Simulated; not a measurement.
# AgCl (001) on SrVO3(001): work function and capacitance, part 2 of 5

How does AgCl (001) on SrVO3(001) act as a gate dielectric or work-function layer?

Plane-wave DFT, PBEsol-D3(BJ), built-in PAW.

So far, work function, upper face (eV): step 2 (the bare metal) 4.34.

### Step 3. Film on the metal, relaxed, 17 atoms, units 1

System of this step: 1 unit of AgCl (001) on SrVO3(001). The cell holds 17 atoms: 3 Sr, 9 O, 3 V, 1 Ag and 1 Cl. Its edges and angles: a = 3.924 Å, b = 3.924 Å, c = 30.112 Å, α = 90.0°, β = 90.0°, γ = 90.0°. Regions: metal, 15 atoms (3 Sr, 9 O and 3 V); film, 2 atoms (1 Ag and 1 Cl). Vacuum lies along c.

The structure is relaxed first, because levels and dipoles at a surface follow the positions of the outer atoms.

The input, input.yaml:

```yaml
crystal:
  lattice:
    - [3.92444264, 0.0, 0.0]
    - [0.0, 3.92444264, 0.0]
    - [0.0, 0.0, 30.111889972]
  atoms:
    - { symbol: Sr, position: [0.0, 0.0, 0.2988852579] }
    - { symbol: O, position: [0.5, 0.5, 0.2988852579] }
    - { symbol: V, position: [0.5, 0.5, 0.3615474819] }
    - { symbol: O, position: [0.0, 0.5, 0.3615474819] }
    - { symbol: O, position: [0.5, 0.0, 0.3615474819] }
    - { symbol: Sr, position: [0.0, 0.0, 0.4242097059] }
    - { symbol: O, position: [0.5, 0.5, 0.4242097059] }
    - { symbol: V, position: [0.5, 0.5, 0.4868719299] }
    - { symbol: O, position: [0.0, 0.5, 0.4868719299] }
    - { symbol: O, position: [0.5, 0.0, 0.4868719299] }
    - { symbol: Sr, position: [0.0, 0.0, 0.5495341539] }
    - { symbol: O, position: [0.5, 0.5, 0.5495341539] }
    - { symbol: V, position: [0.5, 0.5, 0.6121963779] }
    - { symbol: O, position: [0.0, 0.5, 0.6121963779] }
    - { symbol: O, position: [0.5, 0.0, 0.6121963779] }
    - { symbol: Ag, position: [0.0, 0.0, 0.7011147421] }
    - { symbol: Cl, position: [0.5, 0.5, 0.7011147421] }
kpoints:
  mp_grid: { grid: [10, 10, 1] }
hamiltonian:
  xc: pbesol
  dispersion: d3bj
scf:
  occupations: { method: fermi_dirac, width: 0.1 }
  convergence: { dr2_threshold: 1.0e-09 }
efield:
  axis: 3
  dipole_correction: true
  ramp_position: 0.97
  ramp_width: 0.06
relax:
  f_tol: 0.01
  max_steps: 90
  constraints: [{ sites: [0, 1, 2, 3, 4] }]
output:
  write_potential: true
  write_density: true
  volumetric_format: npy
```

Command:

```
$ dft run input.yaml --threads 4 --pin off --max-ram 12288MiB --backend cpu --events-out ev --progress --plain --runs-dir out
```

Numbers of over 12 decimals in the logs are rounded to 6 here.

What it wrote:

```text
[...]
Crystal: 17 atoms, lattice volume = 463.761 Å³
Basis set: ecut = 420 eV, 9149 PW (Γ), exchange–correlation on 54×54×432 points (8 copies of the dense FFT grid, shifted against one another)
Bands: 92, of which v1, the nominal top of the filled ones, is band 75 counted from 1 (74 counted from 0)
Symmetry: 8 space group operations
[...]
k-points: 21 of 100
[...]
SCF iter   1: F=—  HF=-32784.542832 eV  |F-HF|=—  |Δ(HF+E_count)|=         —  Δρ=1.58e-2  dr2=4.41e0  ethr=1.77e-3  p=-0.224 e·Å  D=-8.74e-2 V/Å  ΔV_dip=2.63 eV  dr2_dipole=1.34e0  V_vac-E_F(+/−)=4.38/1.75 eV  ⟨swp⟩=10.9  Hψ=10205  notcnv=0
[...]
SCF iter  14: F=-32784.344928 eV  HF=-32784.344928 eV  |F-HF|=1.80e-9  |Δ(HF+E_count)|=   4.26e-9  Δρ=2.11e-7  dr2=9.36e-10  ethr=1.00e-12  p=-0.196 e·Å  D=-7.63e-2 V/Å  ΔV_dip=2.30 eV  dr2_dipole=6.25e-11  V_vac-E_F(+/−)=3.78/1.48 eV  ⟨swp⟩=9.2  Hψ=12610  notcnv=0
[...]
SCF 1 converged in 14 iterations: F = -32784.344928 eV  dr2 = 9.36e-10
[...]
relax step   1: F+E_penalty+E_count = -32784.34492818 eV  Δ(F+E_penalty+E_count) = +0.000e0 eV  max|allowed force component| = 1.634e0 eV/Å  Δτ_max = 0.0000 Å  (14 SCF iters, accepted)
[...]
SCF iter  13: F=-32784.535602 eV  HF=-32784.535602 eV  |F-HF|=2.11e-10  |Δ(HF+E_count)|=  6.04e-10  Δρ=1.81e-7  dr2=2.93e-10  ethr=1.00e-12  p=-0.214 e·Å  D=-8.33e-2 V/Å  ΔV_dip=2.51 eV  dr2_dipole=5.20e-12  V_vac-E_F(+/−)=3.98/1.47 eV  ⟨swp⟩=8.9  Hψ=11921  notcnv=0
[...]
SCF 2 converged in 13 iterations: F = -32784.535602 eV  dr2 = 2.93e-10
relax step   2: F+E_penalty+E_count = -32784.53560210 eV  Δ(F+E_penalty+E_count) = -1.907e-1 eV  max|allowed force component| = 7.863e-1 eV/Å  Δτ_max = 0.1955 Å  (13 SCF iters, accepted)
SCF iter   1: F=—  HF=-32784.666553 eV  |F-HF|=—  |Δ(HF+E_count)|=         —  Δρ=2.94e-3  dr2=5.92e-2  ethr=1.70e-3  p=-0.214 e·Å  D=-8.33e-2 V/Å  ΔV_dip=2.51 eV  dr2_dipole=9.26e-3  V_vac-E_F(+/−)=3.97/1.46 eV  ⟨swp⟩=3.9  Hψ=3889  notcnv=0  defer=16
[...]
SCF iter  13: F=-32784.655695 eV  HF=-32784.655695 eV  |F-HF|=8.00e-11  |Δ(HF+E_count)|=  6.26e-10  Δρ=1.66e-7  dr2=3.83e-10  ethr=1.00e-12  p=-0.244 e·Å  D=-9.52e-2 V/Å  ΔV_dip=2.87 eV  dr2_dipole=5.29e-12  V_vac-E_F(+/−)=4.33/1.46 eV  ⟨swp⟩=8.8  Hψ=11856  notcnv=0
[...]
SCF 3 converged in 13 iterations: F = -32784.655695 eV  dr2 = 3.83e-10
relax step   3: F+E_penalty+E_count = -32784.65569513 eV  Δ(F+E_penalty+E_count) = -1.201e-1 eV  max|allowed force component| = 4.251e-1 eV/Å  Δτ_max = 0.1925 Å  (13 SCF iters, accepted)
[...]
relax step   4: F+E_penalty+E_count = -32784.74141693 eV  Δ(F+E_penalty+E_count) = -8.572e-2 eV  max|allowed force component| = 3.036e-1 eV/Å  Δτ_max = 0.1961 Å  (12 SCF iters, accepted)
[...]
relax step   5: F+E_penalty+E_count = -32784.80695265 eV  Δ(F+E_penalty+E_count) = -6.554e-2 eV  max|allowed force component| = 1.795e-1 eV/Å  Δτ_max = 0.1971 Å  (12 SCF iters, accepted)
[...]
relax step   6: F+E_penalty+E_count = -32784.83758576 eV  Δ(F+E_penalty+E_count) = -3.063e-2 eV  max|allowed force component| = 1.247e-1 eV/Å  Δτ_max = 0.1938 Å  (12 SCF iters, accepted)
[...]
relax step   7: F+E_penalty+E_count = -32784.83877418 eV  Δ(F+E_penalty+E_count) = -1.188e-3 eV  max|allowed force component| = 1.241e-1 eV/Å  Δτ_max = 0.0489 Å  (12 SCF iters, accepted)
[...]
relax step   8: F+E_penalty+E_count = -32784.84099507 eV  Δ(F+E_penalty+E_count) = -2.221e-3 eV  max|allowed force component| = 2.375e-2 eV/Å  Δτ_max = 0.0162 Å  (11 SCF iters, accepted)
[...]
relax step   9: F+E_penalty+E_count = -32784.84103406 eV  Δ(F+E_penalty+E_count) = -3.899e-5 eV  max|allowed force component| = 1.217e-2 eV/Å  Δτ_max = 0.0037 Å  (8 SCF iters, accepted)
SCF iter   1: F=—  HF=-32784.841008 eV  |F-HF|=—  |Δ(HF+E_count)|=         —  Δρ=6.86e-5  dr2=8.21e-5  ethr=6.45e-7  p=-0.303 e·Å  D=-1.18e-1 V/Å  ΔV_dip=3.56 eV  dr2_dipole=2.11e-5  V_vac-E_F(+/−)=4.98/1.42 eV  ⟨swp⟩=1.7  Hψ=2621  notcnv=0  defer=24
[...]
SCF iter   6: F=-32784.841044 eV  HF=-32784.841044 eV  |F-HF|=2.43e-9  |Δ(HF+E_count)|=   2.52e-8  Δρ=2.15e-7  dr2=2.19e-10  ethr=1.00e-12  p=-0.303 e·Å  D=-1.18e-1 V/Å  ΔV_dip=3.56 eV  dr2_dipole=2.20e-12  V_vac-E_F(+/−)=4.98/1.42 eV  ⟨swp⟩=10.0  Hψ=13410  notcnv=0
[...]
SCF 10 converged in 6 iterations: F = -32784.841044 eV  dr2 = 2.19e-10
relax step  10: F+E_penalty+E_count = -32784.84104368 eV  Δ(F+E_penalty+E_count) = -9.616e-6 eV  max|allowed force component| = 2.184e-3 eV/Å  Δτ_max = 0.0011 Å  (6 SCF iters, accepted)
NSCF: frozen V_eff on 21 k-points
[...]
SCF converged after 6 iterations
Free energy (F): -32784.841044 eV
[...]
Internal energy: -32784.657541 eV  (E = F + TS)
E sigma→0 (E₀):  -32784.749292 eV
Entropy (-TS):   -0.183503 eV (-10.794 meV/atom)
Fermi energy:    3.653880 eV
Dipole field:    D = -0.118147 V/Å  (p = -0.302801 e·Å, saw-weighted, corrected)
Work function:   Φ+ = 4.9824 eV   Φ− = 1.4245 eV
[...]
--- Forces (eV/Å), atoms counted from 1 ---
  atom   1  Sr    -0.00000000     0.00000000     1.65976410
  atom   2  O     -0.00000000     0.00000000    -0.72886590
  atom   3  V      0.00000000     0.00000000    -0.41367140
  atom   4  O     -0.00000000     0.00000000    -0.25875419
  atom   5  O     -0.00000000     0.00000000    -0.25875419
  atom   6  Sr     0.00000000     0.00000000    -0.00011110
  atom   7  O     -0.00000000     0.00000000    -0.00030446
  atom   8  V      0.00000000     0.00000000    -0.00090003
  atom   9  O      0.00000000     0.00000000     0.00017504
  atom  10  O     -0.00000000     0.00000000     0.00017504
  atom  11  Sr     0.00000000     0.00000000    -0.00020116
  atom  12  O     -0.00000000     0.00000000     0.00218435
  atom  13  V      0.00000000     0.00000000     0.00061642
  atom  14  O     -0.00000000     0.00000000    -0.00009049
  atom  15  O     -0.00000000     0.00000000    -0.00009049
  atom  16  Ag     0.00000000     0.00000000    -0.00020163
  atom  17  Cl    -0.00000000     0.00000000    -0.00092325
  max |Σ_I F_I| component: 4.67e-5 eV/Å
--- Band table (eV; the first three rows and the last of 21) ---
  k-point 0: bands = [... 71 lower, 1.5180, 1.5180, 2.6506, 2.8112, 2.9314, 3.0640, 3.0640, 3.7517, ... 13 higher]
  k-point 1: bands = [... 71 lower, 1.4940, 1.5597, 2.8841, 3.0339, 3.0641, 3.1613, 3.1854, 3.8002, ... 13 higher]
  k-point 2: bands = [... 71 lower, 1.5745, 1.6574, 3.0599, 3.3822, 3.5317, 3.5406, 3.6229, 3.8864, ... 13 higher]
  k-point 20: bands = [... 71 lower, 1.8320, 1.9424, 4.5114, 4.5114, 4.7123, 4.7123, 4.7753, 4.8562, ... 13 higher]
--- Relaxed structure (10 steps of the walk, 10 accepted, 0 SCFs on fresh bases) ---
  F+E_penalty+E_count = -32784.84104368 eV   max|allowed force component| = 2.184e-3 eV/Å
  atoms:
    - { symbol: Sr, position: [0.0, 0.0, 0.298885] }
    - { symbol: O, position: [0.500000, 0.500000, 0.298885] }
    - { symbol: V, position: [0.500000, 0.500000, 0.3615474819] }
    - { symbol: O, position: [0.0, 0.500000, 0.3615474819] }
    - { symbol: O, position: [0.500000, 0.0, 0.3615474819] }
    - { symbol: Sr, position: [0, 0.0, 0.424064] }
    - { symbol: O, position: [0.500000, 0.500000, 0.422551] }
    - { symbol: V, position: [0.500000, 0.500000, 0.484765] }
    - { symbol: O, position: [0, 0.500000, 0.484455] }
    - { symbol: O, position: [0.500000, 0.0, 0.484455] }
    - { symbol: Sr, position: [0, 0.0, 0.547996] }
    - { symbol: O, position: [0.500000, 0.500000, 0.546116] }
    - { symbol: V, position: [0.500000, 0.500000, 0.605861] }
    - { symbol: O, position: [0, 0.500000, 0.606370] }
    - { symbol: O, position: [0.500000, 0.0, 0.606370] }
    - { symbol: Ag, position: [0, 0.0, 0.667980] }
    - { symbol: Cl, position: [0.500000, 0.500000, 0.687911] }
```

The job ended after 4.5 min (4 threads of Arm Neoverse V2, shared host; peak memory 1.5 GiB).

Step by step:

```
step  energy less that of the first step (eV)  largest force component (eV/Å)
   1                                   0.0000                          1.6342
   2                                  -0.1907                          0.7863
   3                                  -0.3108                          0.4251
   4                                  -0.3965                          0.3036
   5                                  -0.4620                          0.1795
   6                                  -0.4927                          0.1247
   7                                  -0.4938                          0.1241
   8                                  -0.4961                          0.0237
   9                                  -0.4961                          0.0122
  10                                  -0.4961                          0.0022
```

Forces are held to the 8 operations that the run works with; a distortion that breaks them can't arise in this run.

The atoms that moved most (Å):

```csv
atom,dx,dy,dz,length
Ag16,0.000,0.000,-0.998,0.998
Cl17,0.000,0.000,-0.398,0.398
V13,0.000,0.000,-0.191,0.191
O14,0.000,0.000,-0.175,0.175
O15,0.000,0.000,-0.175,0.175
O12,0.000,0.000,-0.103,0.103
O10,0.000,0.000,-0.073,0.073
O9,0.000,0.000,-0.073,0.073
```

Numbers from this step:

| Property | Result |
| --- | --- |
| energy at zero smearing | -32784.7493 eV |
| work function, upper face | 4.982 eV |
| work function, lower face | 1.424 eV |
| dipole along the normal | -0.3028 e·Å |
| step between the vacuum levels | 3.558 eV |

Running mean over 3.774 and then 2.775 Å of the planar mean; the ramp of the sawtooth is left out. The electron's electrostatic potential energy less the Fermi level by z:

| z (Å) | electron's electrostatic potential energy less the Fermi level (eV) |
| --- | --- |
| 4 | 1.38 |
| 5 | 1.28 |
| 6 | 0.515 |
| 7 | -1.42 |
| 8 | -3.96 |
| 9 | -6.29 |
| 10 | -7.66 |
| 11 | -8.17 |
| 12 | -8.18 |
| 13 | -8.15 |
| 14 | -8.16 |
| 15 | -8.17 |
| 16 | -8.19 |
| 17 | -7.94 |
| 18 | -7.08 |
| 19 | -5.77 |
| 20 | -3.64 |
| 21 | -1.24 |
| 22 | 1.46 |
| 23 | 3.50 |
| 24 | 4.74 |
| 25 | 4.97 |
| 26 | 4.98 |

The relaxation took 10 steps and lowered the energy by 0.50 eV; the largest force on the free atoms ends at 0.0022 eV/Å.

The work function is now 4.98 eV, +0.64 eV from the bare metal.

### Step 4. Single point, 17 atoms, units 1, field 0.1 V/Å

A sawtooth potential applies the field, turning back in the middle of the vacuum. With the dipole correction the typed value is the field outside the slab. The induced dipole is small, so the SCF threshold is tight.

The input, input.yaml:

```yaml
crystal:
  lattice:
    - [3.92444264, 0.0, 0.0]
    - [0.0, 3.92444264, 0.0]
    - [0.0, 0.0, 30.111889972]
  atoms:
    - { symbol: Sr, position: [0.0, 0.0, 0.2988852579] }
    - { symbol: O, position: [0.5, 0.5, 0.2988852579] }
    - { symbol: V, position: [0.5, 0.5, 0.3615474819] }
    - { symbol: O, position: [0.0, 0.5, 0.3615474819] }
    - { symbol: O, position: [0.5, 0.0, 0.3615474819] }
    - { symbol: Sr, position: [0.0, 0.0, 0.4240642044] }
    - { symbol: O, position: [0.5, 0.5, 0.4225513823] }
    - { symbol: V, position: [0.5, 0.5, 0.4847653754] }
    - { symbol: O, position: [0.0, 0.5, 0.4844546335] }
    - { symbol: O, position: [0.5, 0.0, 0.4844546335] }
    - { symbol: Sr, position: [0.0, 0.0, 0.5479964988] }
    - { symbol: O, position: [0.5, 0.5, 0.5461156355] }
    - { symbol: V, position: [0.5, 0.5, 0.6058608949] }
    - { symbol: O, position: [0.0, 0.5, 0.6063698973] }
    - { symbol: O, position: [0.5, 0.0, 0.6063698973] }
    - { symbol: Ag, position: [0.0, 0.0, 0.6679802041] }
    - { symbol: Cl, position: [0.5, 0.5, 0.6879111832] }
kpoints:
  mp_grid: { grid: [10, 10, 1] }
hamiltonian:
  xc: pbesol
  dispersion: d3bj
scf:
  occupations: { method: fermi_dirac, width: 0.1 }
  convergence: { dr2_threshold: 1.0e-10 }
efield:
  axis: 3
  dipole_correction: true
  ramp_position: 0.9443
  ramp_width: 0.0673
  amplitude: 0.1
output:
  write_potential: true
  write_density: true
  volumetric_format: npy
```

What it wrote:

```text
[...]
Crystal: 17 atoms, lattice volume = 463.761 Å³
Basis set: ecut = 420 eV, 9149 PW (Γ)
Bands: 92, of which v1, the nominal top of the filled ones, is band 75 counted from 1 (74 counted from 0)
Symmetry: 8 space group operations
[...]
k-points: 21 of 100
[...]
SCF iter   1: F=—  HF=-32803.066495 eV  |F-HF|=—  |Δ(HF+E_count)|=         —  Δρ=1.16e-1  dr2=1.19e2  ethr=3.10e-3  p=0.123 e·Å  D=4.79e-2 V/Å  ΔV_dip=-1.44 eV  dr2_dipole=1.27e1  V_vac-E_F(+/−)=7.71/6.42 eV  ⟨swp⟩=10.4  Hψ=10104  notcnv=0  defer=3
[...]
SCF iter  33: F=-32784.819504 eV  HF=-32784.819504 eV  |F-HF|=4.37e-10  |Δ(HF+E_count)|=  1.67e-10  Δρ=8.75e-8  dr2=7.64e-11  ethr=1.00e-12  p=-0.149 e·Å  D=-5.82e-2 V/Å  ΔV_dip=1.75 eV  dr2_dipole=1.80e-12  V_vac-E_F(+/−)=5.64/1.15 eV  ⟨swp⟩=18.7  Hψ=12674  notcnv=0
[...]
SCF 1 converged in 33 iterations: F = -32784.819504 eV  dr2 = 7.64e-11
[...]
SCF converged after 33 iterations
Free energy (F): -32784.819504 eV
[...]
Internal energy: -32784.634416 eV  (E = F + TS)
E sigma→0 (E₀):  -32784.726960 eV
Entropy (-TS):   -0.185088 eV (-10.888 meV/atom)
Fermi energy:    3.620250 eV
Dipole field:    D = -0.058187 V/Å  (p = -0.149129 e·Å, saw-weighted, corrected)
Work function:   not extracted (applied field tilts the vacuum); planar V_es + V_field profile in the machine report
[...]
--- Band table (eV; the first three rows and the last of 21) ---
  k-point 0: bands = [... 71 lower, 1.5071, 1.5071, 2.6186, 2.7785, 2.8997, 3.0356, 3.0356, 3.6519, ... 13 higher]
  k-point 1: bands = [... 71 lower, 1.4883, 1.5542, 2.8524, 3.0024, 3.0340, 3.1305, 3.1564, 3.7208, ... 13 higher]
  k-point 2: bands = [... 71 lower, 1.5734, 1.6597, 3.0310, 3.3508, 3.4989, 3.5107, 3.5920, 3.8575, ... 13 higher]
  k-point 20: bands = [... 71 lower, 1.8213, 1.9211, 4.4802, 4.4802, 4.6820, 4.6820, 4.7438, 4.8310, ... 13 higher]
```

The job ended after 2.3 min (4 threads; peak memory 1.7 GiB; 8.7 min of CPU time).

Numbers from this step:

```
energy at zero smearing : -32784.7270 eV
dipole along the normal : -0.1491 e·Å
```

The dipole is -0.149 e·Å.

### Step 5. Single point, 17 atoms, units 1, field -0.1 V/Å

Edit input.yaml of step 4 so:

```diff
@@ -36,3 +36,3 @@
   ramp_width: 0.0673
-  amplitude: 0.1
+  amplitude: -0.1
 output:
```

What it wrote:

```text
[...]
Crystal: 17 atoms, lattice volume = 463.761 Å³
Basis set: ecut = 420 eV, 9149 PW (Γ)
Bands: 92, of which v1, the nominal top of the filled ones, is band 75 counted from 1 (74 counted from 0)
Symmetry: 8 space group operations
[...]
k-points: 21 of 100
[...]
SCF iter   1: F=—  HF=-32803.104078 eV  |F-HF|=—  |Δ(HF+E_count)|=         —  Δρ=1.16e-1  dr2=1.19e2  ethr=3.10e-3  p=-0.123 e·Å  D=-4.79e-2 V/Å  ΔV_dip=1.44 eV  dr2_dipole=1.31e1  V_vac-E_F(+/−)=6.42/7.73 eV  ⟨swp⟩=10.3  Hψ=10018  notcnv=0  defer=3
[...]
SCF iter  30: F=-32784.879253 eV  HF=-32784.879253 eV  |F-HF|=9.46e-11  |Δ(HF+E_count)|=  6.98e-10  Δρ=9.37e-8  dr2=7.81e-11  ethr=1.00e-12  p=-0.441 e·Å  D=-1.72e-1 V/Å  ΔV_dip=5.18 eV  dr2_dipole=1.62e-12  V_vac-E_F(+/−)=4.25/1.82 eV  ⟨swp⟩=17.8  Hψ=9341  notcnv=0
SCF 1 converged in 30 iterations: F = -32784.879253 eV  dr2 = 7.81e-11
[...]
SCF converged after 30 iterations
Free energy (F): -32784.879253 eV
[...]
Internal energy: -32784.697762 eV  (E = F + TS)
E sigma→0 (E₀):  -32784.788508 eV
Entropy (-TS):   -0.181490 eV (-10.676 meV/atom)
Fermi energy:    3.804696 eV
Dipole field:    D = -0.172114 V/Å  (p = -0.441112 e·Å, saw-weighted, corrected)
Work function:   not extracted (applied field tilts the vacuum); planar V_es + V_field profile in the machine report
[...]
--- Band table (eV; the first three rows and the last of 21) ---
  k-point 0: bands = [... 71 lower, 1.6468, 1.6468, 2.7999, 2.9611, 3.0804, 3.2104, 3.2104, 3.9821, ... 13 higher]
  k-point 1: bands = [... 71 lower, 1.6174, 1.6829, 3.0332, 3.1828, 3.2121, 3.3095, 3.3324, 3.9861, ... 13 higher]
  k-point 2: bands = [... 71 lower, 1.6932, 1.7724, 3.2066, 3.5312, 3.6817, 3.6891, 3.7712, 4.0334, ... 13 higher]
  k-point 20: bands = [... 71 lower, 1.9607, 2.0814, 4.6602, 4.6602, 4.8604, 4.8604, 4.9243, 4.9979, ... 13 higher]
```

Elapsed: 1.7 min, on 4 threads; peak memory 1.7 GiB.

Numbers from this step:

```
energy at zero smearing : -32784.7885 eV
dipole along the normal : -0.4411 e·Å
```

The dipole is -0.441 e·Å.

[end of part 2 of 5]

[Logs are printed without paths, hosts, clocks, repeated set-up lines and the standing remarks that a program may print on its own settings, such as how far it seeks lower states.]

[Hosts, paths, dates, database ids (printed as entryN), source tags and the programs' standing remarks are cut or masked in the printed files.]

[Maps of the electrostatic potential energy from the program leave out the sawtooth potential of an applied field or a dipole correction, so their vacuum need not be flat; planar profiles and work functions include it.]
